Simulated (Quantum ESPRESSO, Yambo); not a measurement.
# A GW chain in Yambo: SnS2 (1T monolayer), part 2 of 3

Aim: the G0W0 gap of SnS2 (1T monolayer) on PBE, step by step.

Quantum ESPRESSO 7.5 and Yambo 5.3.0; PBE and many-body steps on it, plane waves. Known limits of the many-body steps: not at the basis limit; no spin-orbit coupling.

So far. Step 3 (Ground state): The gap is indirect, with the least direct gap 0.22 eV higher.

## Step 4: Bands along the symmetry lines

Level of this step: DFT, PBE, plane waves, norm-conserving pseudopotentials (Quantum ESPRESSO).

The cheap functional maps the bands first; the places of the edges decide which points the dearer methods must see.

File pw.in:

```
&control
  calculation = 'bands'
  prefix = 'x'
  outdir = 'o'
  pseudo_dir = 'pseudo'
/
&system
  ibrav = 0
  nat = 3
  ntyp = 2
  ecutwfc = 84.0
  nbnd = 23
  force_symmorphic = .true.
/
&electrons
  conv_thr = 1e-9
  electron_maxstep = 80
  diago_full_acc = .true.
  diago_thr_init = 5e-6
/
ATOMIC_SPECIES
  Sn 118.71 Sn.upf
  S 32.06 S.upf
CELL_PARAMETERS angstrom
  3.7049653955 0.0000000001 0.0000000000
  -1.8524826979 3.2085941525 0.0000000000
  0.0000000000 0.0000000000 15.0000000000
ATOMIC_POSITIONS crystal
  Sn 0.0000000000 0.0000000000 0.5000000000
  S 0.3333333333 0.6666666667 0.5986856619
  S 0.6666666667 0.3333333333 0.4013143381
K_POINTS crystal
  25
  0.00000000 0.00000000 0.00000000 1
  0.06250000 0.00000000 0.00000000 1
  0.12500000 0.00000000 0.00000000 1
  0.18750000 0.00000000 0.00000000 1
  0.25000000 0.00000000 0.00000000 1
  0.31250000 0.00000000 0.00000000 1
  0.37500000 0.00000000 0.00000000 1
  0.43750000 0.00000000 0.00000000 1
  0.50000000 0.00000000 0.00000000 1
  0.47916667 0.04166667 0.00000000 1
  0.45833333 0.08333333 0.00000000 1
  0.43750000 0.12500000 0.00000000 1
  0.41666666 0.16666666 0.00000000 1
  0.39583333 0.20833333 0.00000000 1
  0.37500000 0.25000000 0.00000000 1
  0.35416666 0.29166666 0.00000000 1
  0.33333333 0.33333333 0.00000000 1
  0.29166666 0.29166666 0.00000000 1
  0.25000000 0.25000000 0.00000000 1
  0.20833333 0.20833333 0.00000000 1
  0.16666666 0.16666666 0.00000000 1
  0.12500000 0.12500000 0.00000000 1
  0.08333333 0.08333333 0.00000000 1
  0.04166667 0.04166667 0.00000000 1
  0.00000000 0.00000000 0.00000000 1
```

The run is started by

```sh
$ OMP_NUM_THREADS=1 mpirun -n 16 pw.x -nk 16 -in pw.in > pw.out
```

Output:

```text
[banner, memory and clock lines left out]
Program PWSCF v.7.5 starts

     Atomic positions and unit cell read from directory:
     o/x.save/

     Message from routine setup:
     using ibrav=0 with symmetry is DISCOURAGED, use correct ibrav instead

     G-vector sticks info

     bravais-lattice index     =            0
     lattice parameter (alat)  =       7.0014  a.u.
     unit-cell volume          =    1203.3357 (a.u.)^3
     number of atoms/cell      =            3
     number of atomic types    =            2
     number of electrons       =        34.00
     number of Kohn-Sham states=           23
     kinetic-energy cutoff     =      84.0000  Ry
     charge density cutoff     =     336.0000  Ry
     Exchange-correlation= PBE
                           (   1   4   3   4   0   0   0)

     celldm(1)=   7.001370  celldm(2)=   0.000000  celldm(3)=   0.000000
     celldm(4)=   0.000000  celldm(5)=   0.000000  celldm(6)=   0.000000

     crystal axes: (cart. coord. in units of alat)
               a(1) = (   1.000000   0.000000   0.000000 )
               a(2) = (  -0.500000   0.866025   0.000000 )
               a(3) = (   0.000000   0.000000   4.048621 )

     reciprocal axes: (cart. coord. in units 2 pi/alat)
               b(1) = (  1.000000  0.577350 -0.000000 )
               b(2) = ( -0.000000  1.154701  0.000000 )
               b(3) = (  0.000000 -0.000000  0.246998 )
     Pseudo is Norm-conserving + core correction, Zval = 22.0
     Generated using ONCVPSP code by D. R. Hamann
     Using radial grid of 1628 points,  6 beta functions with:
     Pseudo is Norm-conserving + core correction, Zval =  6.0
     Generated using ONCVPSP code by D. R. Hamann
     Using radial grid of 1146 points,  6 beta functions with:
     Sn               22.00   118.71000     Sn( 1.00)
     S                 6.00    32.06000     S ( 1.00)

     12 Sym. Ops., with inversion, found

   Cartesian axes

     site n.     atom                  positions (alat units)
         1        Sn     tau(   1) = (   0.0000000   0.0000000   2.0243104  )
         2        S      tau(   2) = (  -0.0000000   0.5773503   2.4238512  )
         3        S      tau(   3) = (   0.5000000   0.2886751   1.6247696  )

     number of k points=    25
                       cart. coord. in units 2pi/alat
        k(    1) = (   0.0000000   0.0000000   0.0000000), wk =   0.0800000
        k(    2) = (   0.0625000   0.0360844   0.0000000), wk =   0.0800000
        k(    3) = (   0.1250000   0.0721688   0.0000000), wk =   0.0800000
[...]
[... 13 further rows ...]
        k(   24) = (   0.0416667   0.0721688   0.0000000), wk =   0.0800000
        k(   25) = (   0.0000000   0.0000000   0.0000000), wk =   0.0800000

     Dense  grid:   125187 G-vectors     FFT dimensions: (  45,  45, 180)

     The potential is recalculated from file :
     o/x.save/charge-density

     Starting wfcs are   21 randomized atomic wfcs +    2 random wfcs

     Band Structure Calculation

     End of band structure calculation

          k = 0.0000 0.0000 0.0000 ( 15641 PWs)   bands (ev):

  -130.2408 -86.0158 -86.0158 -86.0130 -22.2292 -22.2292 -22.1962 -22.1730
   -22.1730 -14.6974 -13.0124  -6.2774  -2.2021  -1.9343  -1.9343  -1.5747
    -1.5747   0.8248   2.3261   3.9261   3.9261   4.8757   5.2000

          k = 0.0625 0.0361 0.0000 ( 15649 PWs)   bands (ev):

  -130.2408 -86.0158 -86.0158 -86.0130 -22.2312 -22.2272 -22.1947 -22.1743
[...]
-1.5212   1.0121   2.5643   3.8294   4.0212   4.9802   5.2291

          k = 0.1250 0.0722 0.0000 ( 15665 PWs)   bands (ev):

[...]
-1.4733   1.3086   2.9922   3.8455   4.2732   5.2071   5.3327

[...]
k = 0.0417 0.0722 0.0000 ( 15655 PWs)   bands (ev):

[...]
-1.5581   1.0627   2.6356   3.7999   4.0580   5.0115   5.2388

          k = 0.0000 0.0000 0.0000 ( 15641 PWs)   bands (ev):

  -130.2408 -86.0158 -86.0158 -86.0130 -22.2292 -22.2292 -22.1962 -22.1730
   -22.1730 -14.6974 -13.0124  -6.2774  -2.2021  -1.9343  -1.9343  -1.5747
    -1.5747   0.8248   2.3261   3.9261   3.9261   4.8757   5.2000

     XML data file, pseudopotentials, collected wavefunctions
```

Run time: 6.4 s. Hardware: 16 MPI ranks of AMD EPYC 7R43, shared host; peak memory 1.9 GiB; 96 s of CPU time.

This step gave:

* gap: 1.564 eV
* k of the valence top: 0.125, 0, 0
* k of the conduction bottom: 0.5, 0, 0
* least direct gap: 1.797 eV

The gap is 1.564 eV, −0.064 eV from the run before at this level.

The electronic bands at the labelled points (eV, zero at the top of the highest filled band):

```tsv
point	band 14	band 15	band 16	band 17	band 18	band 19	band 20	band 21
Γ	-0.46	-0.46	-0.10	-0.10	2.30	3.80	5.40	5.40
halfway	-1.60	-1.51	-0.51	-0.06	2.53	4.88	6.21	6.35
M	-2.16	-1.90	-0.43	-0.23	1.56	4.80	6.41	6.43
halfway	-2.92	-2.21	-0.65	-0.39	2.30	5.80	6.20	6.68
K	-3.41	-2.99	-0.56	-0.56	2.64	6.18	6.18	7.45
halfway	-2.55	-1.20	-0.74	-0.27	2.81	5.53	5.91	6.33
Γ	-0.46	-0.46	-0.10	-0.10	2.30	3.80	5.40	5.40
```

## Step 5: Empty states on the mesh, 6×6×1 mesh, 139 bands

The sums over transitions need many empty states on a uniform mesh; this step solves for them.

File pw.in:

```
&control
  calculation = 'nscf'
  prefix = 'x'
  outdir = 'o'
  pseudo_dir = 'pseudo'
/
&system
  ibrav = 0
  nat = 3
  ntyp = 2
  ecutwfc = 84.0
  nbnd = 139
  force_symmorphic = .true.
/
&electrons
  conv_thr = 1e-9
  electron_maxstep = 80
  diago_full_acc = .true.
  diago_thr_init = 5e-6
/
ATOMIC_SPECIES
  Sn 118.71 Sn.upf
  S 32.06 S.upf
CELL_PARAMETERS angstrom
  3.7049653955 0.0000000001 0.0000000000
  -1.8524826979 3.2085941525 0.0000000000
  0.0000000000 0.0000000000 15.0000000000
ATOMIC_POSITIONS crystal
  Sn 0.0000000000 0.0000000000 0.5000000000
  S 0.3333333333 0.6666666667 0.5986856619
  S 0.6666666667 0.3333333333 0.4013143381
K_POINTS automatic
  6 6 1 0 0 0
```

The run is started by

```sh
$ OMP_NUM_THREADS=1 mpirun -n 16 pw.x -nk 4 -in pw.in > pw.out
```

Output:

```text
[banner, memory and clock lines left out]
Program PWSCF v.7.5 starts

     Atomic positions and unit cell read from directory:
     o/x.save/

     Message from routine setup:
     using ibrav=0 with symmetry is DISCOURAGED, use correct ibrav instead

     bravais-lattice index     =            0
     lattice parameter (alat)  =       7.0014  a.u.
     unit-cell volume          =    1203.3357 (a.u.)^3
     number of atoms/cell      =            3
     number of atomic types    =            2
     number of electrons       =        34.00
     number of Kohn-Sham states=          139
     kinetic-energy cutoff     =      84.0000  Ry
     charge density cutoff     =     336.0000  Ry
     Exchange-correlation= PBE
                           (   1   4   3   4   0   0   0)

     celldm(1)=   7.001370  celldm(2)=   0.000000  celldm(3)=   0.000000
     celldm(4)=   0.000000  celldm(5)=   0.000000  celldm(6)=   0.000000

     crystal axes: (cart. coord. in units of alat)
               a(1) = (   1.000000   0.000000   0.000000 )
               a(2) = (  -0.500000   0.866025   0.000000 )
               a(3) = (   0.000000   0.000000   4.048621 )

     reciprocal axes: (cart. coord. in units 2 pi/alat)
               b(1) = (  1.000000  0.577350 -0.000000 )
               b(2) = ( -0.000000  1.154701  0.000000 )
               b(3) = (  0.000000 -0.000000  0.246998 )
     Pseudo is Norm-conserving + core correction, Zval = 22.0
     Generated using ONCVPSP code by D. R. Hamann
     Using radial grid of 1628 points,  6 beta functions with:
     Pseudo is Norm-conserving + core correction, Zval =  6.0
     Generated using ONCVPSP code by D. R. Hamann
     Using radial grid of 1146 points,  6 beta functions with:
     Sn               22.00   118.71000     Sn( 1.00)
     S                 6.00    32.06000     S ( 1.00)

     12 Sym. Ops., with inversion, found

   Cartesian axes

     site n.     atom                  positions (alat units)
         1        Sn     tau(   1) = (   0.0000000   0.0000000   2.0243104  )
         2        S      tau(   2) = (  -0.0000000   0.5773503   2.4238512  )
         3        S      tau(   3) = (   0.5000000   0.2886751   1.6247696  )

     number of k points=     7
                       cart. coord. in units 2pi/alat
        k(    1) = (   0.0000000   0.0000000   0.0000000), wk =   0.0555556
        k(    2) = (  -0.0000000   0.1924501   0.0000000), wk =   0.3333333
        k(    3) = (  -0.0000000   0.3849002   0.0000000), wk =   0.3333333
        k(    4) = (   0.0000000  -0.5773503   0.0000000), wk =   0.1666667
        k(    5) = (   0.1666667   0.2886751   0.0000000), wk =   0.3333333
        k(    6) = (   0.1666667   0.4811252   0.0000000), wk =   0.6666667
        k(    7) = (   0.3333333   0.5773503   0.0000000), wk =   0.1111111

     Dense  grid:   125187 G-vectors     FFT dimensions: (  45,  45, 180)

     The potential is recalculated from file :
     o/x.save/charge-density

     Starting wfcs are   21 randomized atomic wfcs +  118 random wfcs

     Band Structure Calculation

     End of band structure calculation

          k = 0.0000 0.0000 0.0000 ( 15641 PWs)   bands (ev):

  -130.2408 -86.0158 -86.0158 -86.0130 -22.2292 -22.2292 -22.1962 -22.1730
   -22.1730 -14.6974 -13.0124  -6.2774  -2.2021  -1.9343  -1.9343  -1.5747
    -1.5747   0.8248   2.3261   3.9261   3.9261   4.8757   5.2000   6.6533
[...]
[... 6 further rows ...]
[...]
46.1221  46.1221  46.6599

          k =-0.0000 0.1925 0.0000 ( 15646 PWs)   bands (ev):

[...]
[... 6 further rows ...]
[...]
44.3099  44.3139  44.8419

          k =-0.0000 0.3849 0.0000 ( 15634 PWs)   bands (ev):

[...]
26.9084  27.2308  27.4693  27.5181  27.7539  28.0785  28.4088  28.5305
     [... 6 further rows ...]
    41.7343  42.0906  42.2931  42.4101  42.5863  42.8983  43.3328  43.5962
    43.8500  44.0121  44.2568

          k = 0.0000-0.5774 0.0000 ( 15632 PWs)   bands (ev):

     [... further k-points ...]

     highest occupied, lowest unoccupied level (ev):    -1.4729    0.0902

     XML data file, pseudopotentials, collected wavefunctions
```

It took 14 s on 16 MPI ranks; peak memory 1.7 GiB; 3.6 min of CPU time.

This step gave:

```yaml
gap: 1.563 eV
k_of_the_valence_top: 0, 0.1667, 0
k_of_the_conduction_bottom: 0, -0.5, 0
least_direct_gap: 1.797 eV
k_points_computed: 7
lowest_point_of_the_top_converged_band_above_the_valence_top: 44.77 eV
```

On this mesh the gap is 1.563 eV.

## Step 6: Conversion and set-up

This step: Yambo 5.3.0; conversion and set-up on PBE, plane waves, norm-conserving pseudopotentials.

The states are converted to the many-body program's format and the q mesh is built.

The run is started by

```sh
$ (cd o/x.save; p2y > p2y.log; mv SAVE ../..); yambo > setup.log
```

Output:

```text
 Yambo, version 5.3.0

 [02] CORE Variables Setup
 =========================

  [02.01] Unit cells
  ==================

  Cell kind             :  HCP
  Atoms in the cell     :  Sn  S
  number of Sn atoms    :  1
  number of S  atoms    :  2

  List of atomic masses
  Mass of Sn    :  118.7100
  Mass of S     :  32.06000

  List of atomic coordinates    : [cc]
  Sn1       :   0.00000   0.00000  14.17295  order 1
  S1       : -0.53904E-09   4.0422       16.970      order 2
  S2       :   3.50068   2.02112  11.37561  order 3

  Alat factors          :   7.00137   6.06336  28.34589 [a.u.]
  Direct lattice volume :   1203.34    [a.u.]
  Direct lattice vectors:  A[ 1 ]  A[ 2 ]  A[ 3 ]
   A[ 1 ]:   1.0000      0.31166E-10   0.0000      [iru]
    7.0014      0.18897E-09   0.0000      [cc]
   A[ 2 ]: -0.500000  1.000000  0.000000  [iru]
  -3.500685  6.063364  0.000000  [cc]
   A[ 3 ]:  0.000000  0.000000  1.000000  [iru]
    0.00000   0.00000  28.34589  [cc]

  Recip. lattice volume :  0.206136 [a.u.]
  Recip. lattice vectors:  B[ 1 ]  B[ 2 ]  B[ 3 ]
   B[ 1 ]:  1.000000  0.500000  0.000000  [iku]
   0.897422  0.518127 -0.000000  [cc]
   B[ 2 ]: -0.31166E-10   1.0000       0.0000      [iku]
  -0.27969E-10   1.0363       0.0000      [cc]
   B[ 3 ]:  0.000000  0.000000  1.000000  [iku]
   0.000000 -0.000000  0.221661  [cc]

  [02.02] Symmetries
  ==================

  Inversion symmetry    : yes
  Spatial inversion     : yes
  Inversion index       :   7
  K-space Time-reversal : no
  Magnetic symmetries   : no
  Group table correct   : yes
  Symmetries units      :  [cc]

   [S  1]:   1.0000      0.97719E-27   0.0000     -0.84440E-16   1.0000       0.0000       0.0000       0.0000       1.0000
   [S  2]:   1.0000      0.53982E-10   0.0000      0.93499E-10  -1.0000       0.0000       0.0000       0.0000      -1.0000
   [S  3]: -0.500000  0.866025  0.000000 -0.866025 -0.500000  0.000000  0.000000  0.000000  1.000000
[...]
[S 11]:  0.500000  0.866025  0.000000  0.866025 -0.500000  0.000000  0.000000  0.000000  1.000000
   [S 12]:  0.500000 -0.866025  0.000000 -0.866025 -0.500000  0.000000  0.000000  0.000000  1.000000

  [02.03] Reciprocal space
  ========================

  nG shells         :   5603
  nG charge         :  125187
  nG WFs            :  18625
  nC WFs            :  15646
  G-vecs. in first 80 shells:  [ Number ]
     1    3    5    7    9   15   27   29   41
    53   55   67   79   81   93   95  101  113
   125  137  149  151  163  175  181  193  205
[...]
787   811   823   835   847   871   873   885
  ...
  Shell energy in first 80 shells:  [ mHa ]
[...]
4583.32      4604.33      4642.78      4688.71      4815.10      4832.20      4856.77      4930.47      4962.15
    5053.30      5120.23      5148.36      5225.27      5330.66      5352.01      5446.37      5527.54      5685.27
[...]
K/Q-points units:
  rlu = crystal or reduced units; cc = cartesian coordinates; iku = interal k-units

  K [1]          [rlu]:  0.000000  0.000000  0.000000
         WF components:  15641
  K [2]          [rlu]:  0.18215E-27  0.16667       0.0000
         WF components:  15646
  K [3]          [rlu]: -0.28669E-26  0.33333       0.0000
         WF components:  15634
  K [4]          [rlu]: -0.54742E-26 -0.50000       0.0000
         WF components:  15632
  K [5]          [rlu]:  0.166667  0.166667  0.000000
         WF components:  15636
  K [6]          [rlu]:  0.166667  0.333333  0.000000
         WF components:  15646
  K [7]          [rlu]:  0.333333  0.333333  0.000000
         WF components:  15642

  [02.05] Energies & Occupations
  ==============================

  [X] === General ===
  [X] Electronic Temperature                        :  0.000000  0.000000 [eV K]
  [X] Bosonic    Temperature                        :  0.000000  0.000000 [eV K]
  [X] Finite Temperature mode                       : no
  [X] El. density                                   :  0.19067E+24 [cm-3]
  [X] Fermi Level                                   : -1.472907 [eV]

  [X] === Gaps and Widths ===
  [X] Conduction Band Min                           :  1.563148 [eV]
  [X] Valence Band Max                              :  0.000000 [eV]
  [X] Filled Bands                                  :  17
  [X] Empty Bands                                   :   18  139
  [X] Direct Gap                                    :  1.797267 [eV]
  [X] Direct Gap localized at k                     :   4
  [X] Indirect Gap                                  :  1.563148 [eV]
  [X] Indirect Gap between kpts                     :   2   4
  [X] Last valence band width                       :  0.560807 [eV]
  [X] 1st conduction band width                     :  1.274001 [eV]

  E @ K [1]:  [eV]
  -128.7679  -84.5429  -84.5429  -84.5401  -20.7563  -20.7563  -20.7233  -20.7001
[...]
occ @ K [1]
[...]
E @ K [2]:  [eV]
[...]
occ @ K [2]
[...]
E @ K [3]:  [eV]
[...]
occ @ K [3]
[...]
E @ K [4]:  [eV]
[...]
occ @ K [4]
[...]
E @ K [5]:  [eV]
[...]
occ @ K [5]
[...]
E @ K [6]:  [eV]
[...]
occ @ K [6]
[...]
E @ K [7]:  [eV]
[...]
occ @ K [7]
[...]
0.000000  0.000000  0.000000  0.000000  0.000000  0.000000  0.000000  0.000000
   0.000000  0.000000  0.000000  0.000000  0.000000  0.000000  0.000000  0.000000

 [03] Transferred momenta grid and indexing
 ==========================================

 IBZ Q-points                                      :   7
 BZ  Q-points                                      :   36

 K/Q-points units:
 rlu = crystal or reduced units; cc = cartesian coordinates; iku = interal k-units

 Q [1]          [rlu]:  0.000000  0.000000  0.000000
 Q [2]          [rlu]: -0.16251E-16  0.16667       0.0000
 Q [3]          [rlu]: -0.32501E-16  0.33333       0.0000
 Q [4]          [rlu]:  0.48752E-16 -0.50000       0.0000
 Q [5]          [rlu]:  0.166667  0.166667  0.000000
 Q [6]          [rlu]:  0.166667  0.333333  0.000000
 Q [7]          [rlu]:  0.333333  0.333333  0.000000

  [03.01] X indexes
  =================

   [03.01.01] Sigma indexes
   ========================

 [06] Game Over & Game summary
```

(Continued in part 3 of 3.)

[Paths, hosts, dates, memory and timing lines, banners, echoed tables and standing remarks are left out of the program output.]

[Logs are printed without paths, hosts, clocks, repeated set-up lines and the standing remarks that a program may print on its own settings, such as how far it seeks lower states.]

[Runs of the session that timed out or met a known fault of the program may be left out.]

[Hosts, paths, dates, database ids (printed as entryN), source tags and the programs' standing remarks are cut or masked in the printed files.]
